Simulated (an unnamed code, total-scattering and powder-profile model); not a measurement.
## What does this PDF say?

The sample is crystalline SrCu2Pb2. Simulated PDF in the usual small-box form: Gaussian pair peaks weighted by bi bj/⟨b⟩² (atomic numbers for X-rays), the baseline −4πρ₀r, resolution damping and a Fourier cut at Qmax. Settings: X-ray weights (bi = Z), Uiso Pb 0.006, Sr 0.0097, Cu 0.0107 Å², Qmax 27 Å⁻¹, Qdamp 0.045 Å⁻¹, Qbroad 0.02 Å⁻¹, δ₂ 2.5 Å², r up to 12.0 Å.

```text
 0.90  -0.48   1.00  -0.53   1.10  -0.58   1.20  -0.64
 1.30  -0.69   1.40  -0.74   1.50  -0.80   1.60  -0.84
 1.70  -0.90   1.80  -0.95   1.90  -1.00   2.00  -1.06
 2.10  -1.10   2.20  -1.17   2.30  -1.18   2.40  -0.99
 2.50   0.40   2.60   2.43   2.70   2.00   2.80  -0.23
 2.90  -0.76   3.00  -0.15   3.10  -0.35   3.20  -0.97
 3.30  -1.07   3.40  -0.23   3.50   1.77   3.60   2.70
 3.70   0.91   3.80  -1.01   3.90  -1.63   4.00  -0.68
 4.10   1.61   4.20   1.90   4.30  -0.28   4.40  -1.02
 4.50   0.69   4.60   1.46   4.70   0.07   4.80  -0.74
 4.90  -0.62   5.00  -1.02   5.10  -1.02   5.20   0.15
 5.30   1.12   5.40   1.29   5.50   0.64   5.60  -0.88
 5.70  -1.75   5.80  -1.67   5.90  -1.69   6.00  -1.66
 6.10  -1.25   6.20  -1.02   6.30  -0.46   6.40   2.50
 6.50   5.02   6.60   3.42   6.70   0.69   6.80  -0.85
 6.90  -1.52   7.00  -0.96   7.10   0.28   7.20   1.19
 7.30   1.71   7.40   1.53   7.50   0.56   7.60   0.88
 7.70   1.41   7.80  -0.62   7.90  -2.77   8.00  -3.13
 8.10  -2.62   8.20  -1.85   8.30  -1.09   8.40  -0.50
 8.50  -0.21   8.60  -0.17   8.70  -0.91   8.80  -2.22
 8.90  -2.92   9.00  -1.29   9.10   3.46   9.20   6.33
 9.30   4.07   9.40   1.27   9.50   0.59   9.60   0.65
 9.70   0.48   9.80  -0.14   9.90  -0.64  10.00  -0.55
10.10   0.17  10.20   1.18  10.30   1.04  10.40  -0.32
10.50  -1.27  10.60  -1.17  10.70  -0.94  10.80  -1.62
10.90  -2.24  11.00  -1.85  11.10  -0.39  11.20   1.67
11.30   1.67  11.40  -0.32  11.50  -1.04  11.60  -0.10
11.70   0.74  11.80   0.53
```
(pairs of r in Å and G in Å⁻²)

Q: Which pairs make the first peaks, at what distances and how many?

| maximum (Å) | G (Å⁻²) | heaviest pairs near it |
| --- | --- | --- |
| 2.64 | 2.7 | Pb–Cu 2.637 Å, 4 per Pb on average |
| 3.03 | -0.1 | Pb–Pb 3.025 Å, 1 per Pb on average |
| 3.58 | 2.8 | Pb–Sr 3.573 Å, 4 per Pb on average; Sr–Cu 3.634 Å, 8 per Sr on average |
| 4.16 | 2.2 | Pb–Pb 4.164 Å, 4 per Pb on average; Pb–Sr 4.132 Å, 1 per Pb on average |

Weights bi bj/⟨b⟩² an atom pair: Pb–Pb 2.49, Pb–Sr 1.15, Pb–Cu 0.88, Sr–Sr 0.53, Sr–Cu 0.41, Cu–Cu 0.31.

Further pairs under 3.3 Å, not among the heaviest above: Cu–Cu 3.237 Å, 4 per Cu.

Below the shortest distance G follows −4πρ₀r with ρ₀ = 0.0423 Å⁻³, a slope of -0.531 Å⁻³. The cut at Qmax adds ripples of period 2π/Qmax = 0.23 Å.

The structure:

Space group I4/mmm (no. 139), a = 4.5777 Å, c = 11.2895 Å.

| site | atom | x | y | z |
| --- | --- | --- | --- | --- |
| 4e | Pb | 1/2 | 1/2 | 0.1340 |
| 2a | Sr | 0 | 0 | 0 |
| 4d | Cu | 1/2 | 0 | 1/4 |

The structure is made up (other elements in a known structure type) and was relaxed with DFT (PBEsol) in that symmetry; it need not be stable.

Run time: 51 s on 4 threads of Arm Neoverse V2, shared host (unnamed code, cell relaxation, PBEsol, spin-polarised, SrCu2Pb2, 5 atoms, k-mesh 8×8×8, cutoff 420 eV).

[Logs are printed without paths, hosts, clocks, repeated set-up lines and the standing remarks that a program may print on its own settings, such as how far it seeks lower states.]

[A formula made up here can match a known compound.]
